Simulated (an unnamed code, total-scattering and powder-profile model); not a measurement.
**MoBrN: what the settings do to G(r)**

Space group R-3m (no. 166), a = 3.5080 Å, c = 31.9372 Å.

| site | atom | x | y | z |
| --- | --- | --- | --- | --- |
| 6c | Mo | 1/3 | 2/3 | 0.7960 |
| 6c | Br | 2/3 | 1/3 | 0.7354 |
| 6c | N | 1/3 | 2/3 | 0.8602 |

A made-up structure: cell and coordinates come from a PBE relaxation of a made-up starting structure.

Simulated PDF in the usual small-box form: Gaussian pair peaks weighted by bi bj/⟨b⟩² (atomic numbers for X-rays), the baseline −4πρ₀r, resolution damping and a Fourier cut at Qmax. Base settings: X-ray weights (bi = Z), Uiso Mo 0.0059, Br 0.006, N 0.0097 Å², Qmax 24 Å⁻¹, Qdamp 0.04 Å⁻¹, Qbroad 0.01 Å⁻¹, δ₂ 2.5 Å², r up to 10.0 Å.

Maxima of clear prominence from the shortest distance on (24 at most), r in Å (G in Å⁻²): 2.05 (0.9), 2.80 (3.9), 3.13 (1.7), 3.50 (6.4), 4.07 (-0.8), 4.74 (2.7), 5.89 (4.4), 6.95 (3.9), 7.57 (2.5), 8.39 (2.7), 9.27 (5.4), 9.74 (-0.4).

Change: the Mo site 1 moved by 0.1483 Å.

Maxima: 2.10 (0.6), 2.70 (4.4), 3.49 (7.5), 4.43 (0.9), 4.87 (2.5), 5.66 (2.0), 6.03 (6.2), 6.50 (-1.2), 6.99 (4.9), 7.47 (1.2), 8.21 (-0.3), 8.60 (1.7), 9.27 (5.0), 9.92 (-0.6). Against the base, the maximum nearest 2.05 Å goes from 0.9 to 0.6 Å⁻² (shells may merge or split there), the r.m.s. of G beyond 7.0 Å goes from 2.57 to 1.99 and the largest change of G is -4.2 Å⁻², at 5.8 Å. Distances to the moved atoms change, so their peaks shift or split.

The run (unnamed code, cell relaxation, PBE, MoBrN, 6 atoms, k-mesh 8×8×8, cutoff 420 eV) took 37 s on 4 threads of Arm Neoverse V2, shared host.

[A formula made up here can match a known compound.]
